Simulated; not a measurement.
# linear P chain: one chain at several levels of theory

Aim: how far do the period, the moment and the conductance of the linear P chain depend on the functional, the datasets and spin-orbit coupling, and at what cost?

Program: an electronic-structure code. Level of theory: DFT PBE, plane waves, PAW; relaxation of a chain's period, in the first sound run; inputs show where later runs differ. Results are calculated unless marked as measured.

This is a report of a sequence of runs, with most program output left out.

## 1. The structure

The cell holds 1 atom: 1 P. Cell: a = 7.500 Å, b = 7.500 Å, c = 1.990 Å, α = 90.0°, β = 90.0°, γ = 90.0°. Vacuum lies along a and b. The structure's axis is c.

## 2. Relaxation of atoms and period, level PBE, cutoff 420 eV

Band widths follow the bond lengths, so the chain is relaxed first. The atoms and the third cell vector are free; the box across stays fixed as vacuum. Moments are seeded so that a magnetic state can form if it lies lower. A Fermi-Dirac smearing is set since the result may be a metal. The pressure printed is a third of the stress's trace over the whole box, vacuum included; only the stress along the axis is relaxed.

The input, input.yaml:

```yaml
crystal:
  lattice:
    - [7.5, 0.0, 0.0]
    - [0.0, 7.5, 0.0]
    - [0.0, 0.0, 1.9902]
  atoms:
    - { symbol: P, position: [0.5, 0.5, 0.0], spin: 0.3 }
magnetization:
  spin_polarized: true
kpoints:
  mp_grid: { grid: [1, 1, 41] }
scf:
  occupations: { method: fermi_dirac, width: 0.05 }
hamiltonian:
  xc: pbe
relax:
  cell: { fix: [a, b, alpha, beta, gamma] }
  max_steps: 60
```

On the command line:

```console
$ dft run input.yaml --threads 4 --pin off --max-ram 8192MiB --backend cpu --events-out ev --progress --plain --runs-dir out
```

The job ended after 4 s (4 threads of Arm Neoverse V2, shared host; peak memory 0.33 GiB).

The steps of the relaxation:

```csv
step,energy less that of the first step (eV),largest force component (eV/Å),pressure (GPa),volume (Å³)
1,0.0000,0.0000,2.10,111.95
2,-0.1129,0.0000,0.65,116.41
3,-0.1220,0.0000,0.01,118.25
4,-0.1221,0.0000,0.05,118.12
5*,-0.1225,0.0000,0.06,118.12
```

Relaxation steps marked * repeat the geometry before them on a plane-wave basis chosen anew for their cell, so energy and pressure can jump there.

```csv
cell as run,before,after,change
c (Å),1.990,2.100,+5.5 %
```

Final coordinates:

```cif
data_structure
_symmetry_space_group_name_H-M 'P 1'
_symmetry_Int_Tables_number 1
_cell_length_a 7.5000
_cell_length_b 7.5000
_cell_length_c 2.1000
_cell_angle_alpha 90.000
_cell_angle_beta 90.000
_cell_angle_gamma 90.000
_cell_volume 118.12
loop_
_atom_site_label
_atom_site_type_symbol
_atom_site_fract_x
_atom_site_fract_y
_atom_site_fract_z
_atom_site_occupancy
P1 P 0.50000 0.50000 0.00000 1
```

Numbers from this step:

- energy at zero smearing: -754.5150 eV
- cell length along the wire: 2.100 Å

The cell's length comes to 2.100 Å with no moment.

## 3. Bands of the perfect wire, level PBE, k-mesh 1×1×39

This step: DFT PBE, plane waves, PAW; channels and complex bands of a perfect chain.

At the relaxed period the Bloch states of the perfect chain are found at each energy: those that move forward count the open channels, and those that decay describe how a disturbance dies away inside the wire itself. An energy step of 0.035 eV is under the 0.039 eV that the program asks for its thermal average at 300 K.

The input, input.yaml:

```yaml
crystal:
  lattice:
    - [7.5, 0.0, 0.0]
    - [0.0, 7.5, 0.0]
    - [0.0, 0.0, 2.0999602218]
  atoms:
    - { symbol: P, position: [0.5, 0.5, 0.0] }
kpoints:
  mp_grid: { grid: [1, 1, 39] }
  band_path: { path: ["Γ", Z], npoints: 60 }
scf:
  occupations: { method: fermi_dirac, width: 0.05 }
hamiltonian:
  xc: pbe
output:
  transmission:
    e_range: [-2, 2]
    de: 0.035
    kmesh: [1, 1]
    reduced_basis: true
    leads: [[0, 0]]
  dos: { projected: true, e_range: [-6, 4] }
  write_potential: true
  write_density: true
  volumetric_format: npy
  elf: true
```

Run time: 5.9 s. Hardware: 4 threads; peak memory 0.39 GiB.

Numbers from this step:

```
energy at zero smearing                                  : -754.5139 eV
channels at the energy nearest the Fermi level, one spin : 3
conductance of the lead as this run defines it           : 3.000 G₀
band gap                                                 : 0 eV
```

The open channels of the lead, one spin stays at 3 for energy from -2 to 1.99 eV.

The slowest values at each energy, most degenerate partners merged, listed up to 1.5 1/Å. Table of Im kz of the slowest decaying states by energy, zero at the Fermi level:

```csv
energy (eV),decay 1 (Å⁻¹),decay 2 (Å⁻¹),decay 3 (Å⁻¹),decay 4 (Å⁻¹)
-2.000,1.24,1.40,1.49,-
-1.790,1.22,1.38,1.48,-
-1.615,1.20,1.37,1.46,-
-1.405,1.18,1.35,1.44,-
-1.195,1.15,1.33,1.42,1.49
-0.985,1.13,1.30,1.40,1.47
-0.810,1.11,1.29,1.39,1.45
-0.600,1.08,1.27,1.36,1.43
-0.390,1.06,1.24,1.34,1.41
-0.215,1.04,1.22,1.33,1.40
-0.005,1.01,1.20,1.31,1.38
0.205,0.981,1.18,1.28,1.36
0.415,0.952,1.15,1.26,1.34
0.590,0.927,1.13,1.24,1.32
0.800,0.897,1.11,1.22,1.30
1.010,0.865,1.08,1.20,1.28
1.185,0.838,1.06,1.18,1.26
1.395,0.803,1.04,1.16,1.23
1.605,0.768,1.01,1.13,1.21
1.815,0.730,0.982,1.11,1.19
```

Electronic bands along the path, in eV, zero at the Fermi level:

```csv
point,band 1,band 2,band 3,band 4,band 5,band 6,band 7
Γ,-12.75,-2.74,-2.74,3.76,5.46,6.41,7.11
halfway,-10.80,-0.86,-0.86,3.49,6.32,7.57,8.49
Z,-5.94,-4.10,3.47,3.47,6.86,6.86,12.17
```

Valence density in the ca plane at fractional y = 0.500, with atoms of P within 0.2 Å of it. It is the smooth field of the valence electrons, not physical close to the nuclei.

Values in e/Å³, 24 rows by 11 columns, each cell a mean:
```
0.00 0.00 0.00 0.00 0.00 0.00 0.00 0.00 0.00 0.00 0.00
0.00 0.00 0.00 0.00 0.00 0.00 0.00 0.00 0.00 0.00 0.00
0.00 0.00 0.00 0.00 0.00 0.00 0.00 0.00 0.00 0.00 0.00
0.00 0.00 0.00 0.00 0.00 0.00 0.00 0.00 0.00 0.00 0.00
0.01 0.01 0.01 0.01 0.01 0.01 0.01 0.01 0.01 0.01 0.01
0.02 0.02 0.02 0.02 0.02 0.02 0.02 0.02 0.02 0.02 0.02
0.06 0.05 0.05 0.05 0.04 0.04 0.04 0.04 0.05 0.05 0.05
0.16 0.16 0.14 0.12 0.11 0.10 0.10 0.11 0.12 0.14 0.16
0.39 0.38 0.34 0.28 0.24 0.21 0.21 0.24 0.28 0.34 0.38
0.63 0.63 0.61 0.55 0.46 0.41 0.41 0.46 0.55 0.61 0.63
0.35 0.42 0.59 0.72 0.71 0.65 0.65 0.71 0.72 0.59 0.42
0.06 0.13 0.40 0.72 0.82 0.78 0.78 0.82 0.72 0.40 0.13
0.22 0.29 0.52 0.73 0.76 0.71 0.71 0.76 0.73 0.52 0.29
0.58 0.61 0.65 0.64 0.57 0.50 0.50 0.57 0.64 0.65 0.61
0.51 0.49 0.44 0.37 0.31 0.28 0.28 0.31 0.37 0.44 0.49
0.23 0.22 0.20 0.17 0.14 0.13 0.13 0.14 0.17 0.20 0.22
0.09 0.08 0.08 0.07 0.06 0.06 0.06 0.06 0.07 0.08 0.08
0.03 0.03 0.03 0.02 0.02 0.02 0.02 0.02 0.02 0.03 0.03
0.01 0.01 0.01 0.01 0.01 0.01 0.01 0.01 0.01 0.01 0.01
0.00 0.00 0.00 0.00 0.00 0.00 0.00 0.00 0.00 0.00 0.00
0.00 0.00 0.00 0.00 0.00 0.00 0.00 0.00 0.00 0.00 0.00
0.00 0.00 0.00 0.00 0.00 0.00 0.00 0.00 0.00 0.00 0.00
0.00 0.00 0.00 0.00 0.00 0.00 0.00 0.00 0.00 0.00 0.00
0.00 0.00 0.00 0.00 0.00 0.00 0.00 0.00 0.00 0.00 0.00
```
Columns run along c (2.1 Å), rows up along a (7.5 Å). Atoms in or near the plane, at fractional coordinates: P at (0.00, 0.50).

Electrostatic potential energy in the ca plane at fractional y = 0.500, with atoms of P within 0.2 Å of it. With pseudopotentials it is smooth inside the atoms' cores, unlike the true potential.

Ten even steps from '0' (-68 eV) to '9' (2 eV), each cell a mean:
```
99999999999
99999999999
99999999999
99999999999
99999999999
99999999999
99999999999
99999999999
88899999988
44678888764
00146886410
00025775200
00036776300
22467887642
77889999887
99999999999
99999999999
99999999999
99999999999
99999999999
99999999999
99999999999
99999999999
99999999999
```
Columns run along c (2.1 Å; values clipped at the 3rd and 97th percentile), rows up along a (7.5 Å). Atoms in or near the plane, at fractional coordinates: P at (0.00, 0.50).

ELF in the ca plane at fractional y = 0.500, with atoms of P within 0.2 Å of it. It is the smooth field of the valence electrons, not physical close to the nuclei.

Values, 24 rows by 11 columns, each cell a mean:
```
0.00 0.00 0.00 0.00 0.00 0.00 0.00 0.00 0.00 0.00 0.00
0.00 0.00 0.00 0.00 0.00 0.00 0.00 0.00 0.00 0.00 0.00
0.02 0.02 0.01 0.01 0.01 0.01 0.01 0.01 0.01 0.01 0.02
0.06 0.06 0.05 0.04 0.03 0.02 0.02 0.03 0.04 0.05 0.06
0.16 0.15 0.12 0.09 0.07 0.06 0.06 0.07 0.09 0.12 0.15
0.37 0.35 0.29 0.22 0.16 0.13 0.13 0.16 0.22 0.29 0.35
0.59 0.57 0.49 0.39 0.29 0.23 0.23 0.29 0.39 0.49 0.57
0.79 0.77 0.71 0.60 0.47 0.38 0.38 0.47 0.60 0.71 0.77
0.86 0.85 0.81 0.73 0.62 0.53 0.53 0.62 0.73 0.81 0.85
0.76 0.78 0.80 0.78 0.72 0.65 0.65 0.72 0.78 0.80 0.78
0.16 0.21 0.43 0.69 0.75 0.72 0.72 0.75 0.69 0.43 0.21
0.01 0.02 0.10 0.55 0.76 0.74 0.74 0.76 0.55 0.10 0.02
0.06 0.08 0.28 0.64 0.76 0.73 0.73 0.76 0.64 0.28 0.08
0.55 0.60 0.70 0.76 0.74 0.68 0.68 0.74 0.76 0.70 0.60
0.87 0.86 0.82 0.76 0.66 0.58 0.58 0.66 0.76 0.82 0.86
0.82 0.80 0.75 0.65 0.53 0.44 0.44 0.53 0.65 0.75 0.80
0.69 0.66 0.59 0.47 0.36 0.29 0.29 0.36 0.47 0.59 0.66
0.44 0.42 0.35 0.27 0.19 0.16 0.16 0.19 0.27 0.35 0.42
0.24 0.22 0.18 0.13 0.10 0.08 0.08 0.10 0.13 0.18 0.22
0.09 0.08 0.07 0.05 0.04 0.03 0.03 0.04 0.05 0.07 0.08
0.03 0.03 0.02 0.02 0.01 0.01 0.01 0.01 0.02 0.02 0.03
0.01 0.01 0.01 0.00 0.00 0.00 0.00 0.00 0.00 0.01 0.01
0.00 0.00 0.00 0.00 0.00 0.00 0.00 0.00 0.00 0.00 0.00
0.00 0.00 0.00 0.00 0.00 0.00 0.00 0.00 0.00 0.00 0.00
```
Columns run along c (2.1 Å), rows up along a (7.5 Å). Atoms in or near the plane, at fractional coordinates: P at (0.00, 0.50).

By hand: the program gives 4.1323 × 10^14 S/m² over the cell's cross-section of 56.25 Å² = 5.625 × 10^-19 m², so one cell conducts 2.324 × 10^-4 S. Divided by G0 = 2e²/h = 7.748 × 10^-5 S this is 3.00 G0, a resistance of 4.30 kΩ.

At the computed energy nearest the Fermi level there are 3 channels a spin, and the thermal average gives 3.00 G₀.

## 4. Relaxing the period

This step: DFT RPBE, plane waves, PAW; relaxation of a chain's period.

The relaxation is repeated under another functional. RPBE strengthens the exchange enhancement and tends to longer, weaker bonds than PBE.

The input, input.yaml:

```yaml
crystal:
  lattice:
    - [7.5, 0.0, 0.0]
    - [0.0, 7.5, 0.0]
    - [0.0, 0.0, 1.9902]
  atoms:
    - { symbol: P, position: [0.5, 0.5, 0.0], spin: 0.3 }
magnetization:
  spin_polarized: true
kpoints:
  mp_grid: { grid: [1, 1, 41] }
scf:
  occupations: { method: fermi_dirac, width: 0.05 }
hamiltonian:
  xc: rpbe
relax:
  cell: { fix: [a, b, alpha, beta, gamma] }
  max_steps: 60
```

Elapsed: 4 s, on 4 threads; peak memory 0.34 GiB; 13 s of CPU time.

Step by step:

```csv
step,energy less that of the first step (eV),largest force component (eV/Å),pressure (GPa),volume (Å³)
1,0.0000,0.0000,2.24,111.95
2,-0.1294,0.0000,0.70,116.72
3,-0.1402,0.0000,0.02,118.70
4,-0.1402,0.0000,0.06,118.58
5*,-0.1406,0.0000,0.06,118.58
```

Relaxation steps marked * repeat the geometry before them on a plane-wave basis chosen anew for their cell, so energy and pressure can jump there.

```csv
cell as run,before,after,change
c (Å),1.990,2.108,+5.9 %
```

The relaxed structure:

```xyz
1
Lattice="7.5000 0.0000 0.0000 0.0000 7.5000 0.0000 0.0000 0.0000 2.1082" Properties=species:S:1:pos:R:3
P     3.7500    3.7500    0.0000
```

The cell's length comes to 2.108 Å, +0.4 % against the first run, with no moment.

The cell grew by 5.9 % in its periodic edges.

## 5. The perfect wire, level RPBE, k-mesh 1×1×38

This step: DFT RPBE, plane waves, PAW; channels and complex bands of a perfect chain.

The channels are counted again under RPBE, at the period that it gave.

The input, input.yaml:

```yaml
crystal:
  lattice:
    - [7.5, 0.0, 0.0]
    - [0.0, 7.5, 0.0]
    - [0.0, 0.0, 2.1081660351]
  atoms:
    - { symbol: P, position: [0.5, 0.5, 0.0] }
kpoints:
  mp_grid: { grid: [1, 1, 38] }
  band_path: { path: ["Γ", Z], npoints: 60 }
scf:
  occupations: { method: fermi_dirac, width: 0.05 }
hamiltonian:
  xc: rpbe
output:
  transmission:
    e_range: [-2, 2]
    de: 0.035
    kmesh: [1, 1]
    reduced_basis: true
    leads: [[0, 0]]
  dos: { projected: true, e_range: [-6, 4] }
```

Wall time 5.8 s (4 threads); peak memory 0.38 GiB.

At the computed energy nearest the Fermi level there are 3 channels a spin, and the thermal average gives 3.00 G₀.

## 6. The relaxed wire

This step: DFT PBEsol, plane waves, PAW; relaxation of a chain's period.

The relaxation is repeated under another functional. PBEsol weakens PBE's gradient terms and usually lands between LDA and PBE.

The input, input.yaml:

```yaml
crystal:
  lattice:
    - [7.5, 0.0, 0.0]
    - [0.0, 7.5, 0.0]
    - [0.0, 0.0, 1.9902]
  atoms:
    - { symbol: P, position: [0.5, 0.5, 0.0], spin: 0.3 }
magnetization:
  spin_polarized: true
kpoints:
  mp_grid: { grid: [1, 1, 41] }
scf:
  occupations: { method: fermi_dirac, width: 0.05 }
hamiltonian:
  xc: pbesol
relax:
  cell: { fix: [a, b, alpha, beta, gamma] }
  max_steps: 60
```

Run time: 3.6 s. Hardware: 4 threads; peak memory 0.33 GiB.

Relaxation path:

```csv
step,energy less that of the first step (eV),largest force component (eV/Å),pressure (GPa),volume (Å³)
1,0.0000,0.0000,1.89,111.95
2,-0.0929,0.0000,0.64,115.96
3,-0.1016,0.0000,-0.02,117.83
4,-0.1018,0.0000,0.05,117.62
5*,-0.1022,0.0000,0.06,117.62
```

Relaxation steps marked * repeat the geometry before them on a plane-wave basis chosen anew for their cell, so energy and pressure can jump there.

```csv
cell as run,before,after,change
c (Å),1.990,2.091,+5.1 %
```

Final coordinates:

```cif
data_structure
_symmetry_space_group_name_H-M 'P 1'
_symmetry_Int_Tables_number 1
_cell_length_a 7.5000
_cell_length_b 7.5000
_cell_length_c 2.0910
_cell_angle_alpha 90.000
_cell_angle_beta 90.000
_cell_angle_gamma 90.000
_cell_volume 117.62
loop_
_atom_site_label
_atom_site_type_symbol
_atom_site_fract_x
_atom_site_fract_y
_atom_site_fract_z
_atom_site_occupancy
P1 P 0.50000 0.50000 0.00000 1
```

The cell's length comes to 2.091 Å, -0.4 % against the first run, with no moment.

The cell grew by 5.1 % in its periodic edges.

## 7. The perfect wire, level PBEsol, k-mesh 1×1×39

This step: DFT PBEsol, plane waves, PAW; channels and complex bands of a perfect chain.

The channels are counted again under PBEsol, at the period that it gave.

The input, input.yaml:

```yaml
crystal:
  lattice:
    - [7.5, 0.0, 0.0]
    - [0.0, 7.5, 0.0]
    - [0.0, 0.0, 2.0910019696]
  atoms:
    - { symbol: P, position: [0.5, 0.5, 0.0] }
kpoints:
  mp_grid: { grid: [1, 1, 39] }
  band_path: { path: ["Γ", Z], npoints: 60 }
scf:
  occupations: { method: fermi_dirac, width: 0.05 }
hamiltonian:
  xc: pbesol
output:
  transmission:
    e_range: [-2, 2]
    de: 0.035
    kmesh: [1, 1]
    reduced_basis: true
    leads: [[0, 0]]
  dos: { projected: true, e_range: [-6, 4] }
```

It took 5.5 s on 4 threads; peak memory 0.39 GiB.

At the computed energy nearest the Fermi level there are 3 channels a spin, and the thermal average gives 3.00 G₀.

## 8. Relaxation of atoms and period

This step: DFT LDA, plane waves, PAW; relaxation of a chain's period.

The relaxation is repeated under another functional. LDA has no gradient terms and tends to overbind, so it marks the short end of the likely bond lengths.

The input, input.yaml:

```yaml
crystal:
  lattice:
    - [7.5, 0.0, 0.0]
    - [0.0, 7.5, 0.0]
    - [0.0, 0.0, 1.9902]
  atoms:
    - { symbol: P, position: [0.5, 0.5, 0.0], spin: 0.3 }
magnetization:
  spin_polarized: true
kpoints:
  mp_grid: { grid: [1, 1, 41] }
scf:
  occupations: { method: fermi_dirac, width: 0.05 }
hamiltonian:
  xc: lda
relax:
  cell: { fix: [a, b, alpha, beta, gamma] }
  max_steps: 60
```

The job ended after 3.2 s (4 threads; peak memory 0.31 GiB).

The steps of the relaxation:

```csv
step,energy less that of the first step (eV),largest force component (eV/Å),pressure (GPa),volume (Å³)
1,0.0000,0.0000,1.73,111.95
2,-0.0767,0.0000,0.58,115.62
3,-0.0836,0.0000,-0.01,117.27
4,-0.0837,0.0000,0.05,117.10
5*,-0.0843,0.0000,0.06,117.10
```

Relaxation steps marked * repeat the geometry before them on a plane-wave basis chosen anew for their cell, so energy and pressure can jump there.

```csv
cell as run,before,after,change
c (Å),1.990,2.082,+4.6 %
```

Final coordinates:

```xyz
1
Lattice="7.5000 0.0000 0.0000 0.0000 7.5000 0.0000 0.0000 0.0000 2.0817" Properties=species:S:1:pos:R:3
P     3.7500    3.7500    0.0000
```

The cell's length comes to 2.082 Å, -0.9 % against the first run, with no moment.

The cell grew by 4.6 % in its periodic edges.

## 9. The perfect wire, level LDA, k-mesh 1×1×39

This step: DFT LDA, plane waves, PAW; channels and complex bands of a perfect chain.

The channels are counted again under LDA, at the period that it gave.

The input, input.yaml:

```yaml
crystal:
  lattice:
    - [7.5, 0.0, 0.0]
    - [0.0, 7.5, 0.0]
    - [0.0, 0.0, 2.0817367962]
  atoms:
    - { symbol: P, position: [0.5, 0.5, 0.0] }
kpoints:
  mp_grid: { grid: [1, 1, 39] }
  band_path: { path: ["Γ", Z], npoints: 60 }
scf:
  occupations: { method: fermi_dirac, width: 0.05 }
hamiltonian:
  xc: lda
output:
  transmission:
    e_range: [-2, 2]
    de: 0.035
    kmesh: [1, 1]
    reduced_basis: true
    leads: [[0, 0]]
  dos: { projected: true, e_range: [-6, 4] }
```

Elapsed: 5.5 s, on 4 threads; peak memory 0.38 GiB; 18 s of CPU time.

The open channels of the lead, one spin stays at 3 for energy from -2 to 1.99 eV.

At the computed energy nearest the Fermi level there are 3 channels a spin, and the thermal average gives 3.00 G₀.

## 10. Comparing the runs

Times are for 4 threads of Arm Neoverse V2, shared host. The series side by side:

```csv
no.,level,conductance of the lead as this run defines it (G₀),time,memory (GiB)
1,PBE,3.000,5.9 s,0.39
2,RPBE,3.000,5.8 s,0.38
3,PBEsol,3.000,5.5 s,0.39
4,LDA,3.000,5.5 s,0.38
```

The runs together. The open channels of the lead, PBE = RPBE = PBEsol = LDA stays at 3 for energy from -2 to 1.99 eV.

## 11. Relaxing the period, cutoff 598.65 eV

This step: DFT PBE, plane waves, norm-conserving; relaxation of a chain's period.

The same functional on other atomic datasets tests how far the result hangs on the treatment of the cores. Against the first PBE run of this kind, the cutoff is 598.65 eV against 420.

The input, input.yaml:

```yaml
crystal:
  lattice:
    - [7.5, 0.0, 0.0]
    - [0.0, 7.5, 0.0]
    - [0.0, 0.0, 1.9902]
  atoms:
    - { symbol: P, position: [0.5, 0.5, 0.0], spin: 0.3 }
magnetization:
  spin_polarized: true
kpoints:
  mp_grid: { grid: [1, 1, 41] }
scf:
  occupations: { method: fermi_dirac, width: 0.05 }
hamiltonian:
  xc: pbe
  pseudopotentials: { kind: nc, accuracy: standard }
relax:
  cell: { fix: [a, b, alpha, beta, gamma] }
  max_steps: 60
```

It took 4.7 s on 4 threads; peak memory 0.38 GiB; 18 s of CPU time.

The cell's length comes to 2.101 Å, +0.1 % against the first run, with no moment.

(Part 1 of 2 ends here.)

[Logs are printed without paths, hosts, clocks, repeated set-up lines and the standing remarks that a program may print on its own settings, such as how far it seeks lower states.]

[Hosts, paths, dates, database ids (printed as entryN), source tags and the programs' standing remarks are cut or masked in the printed files.]
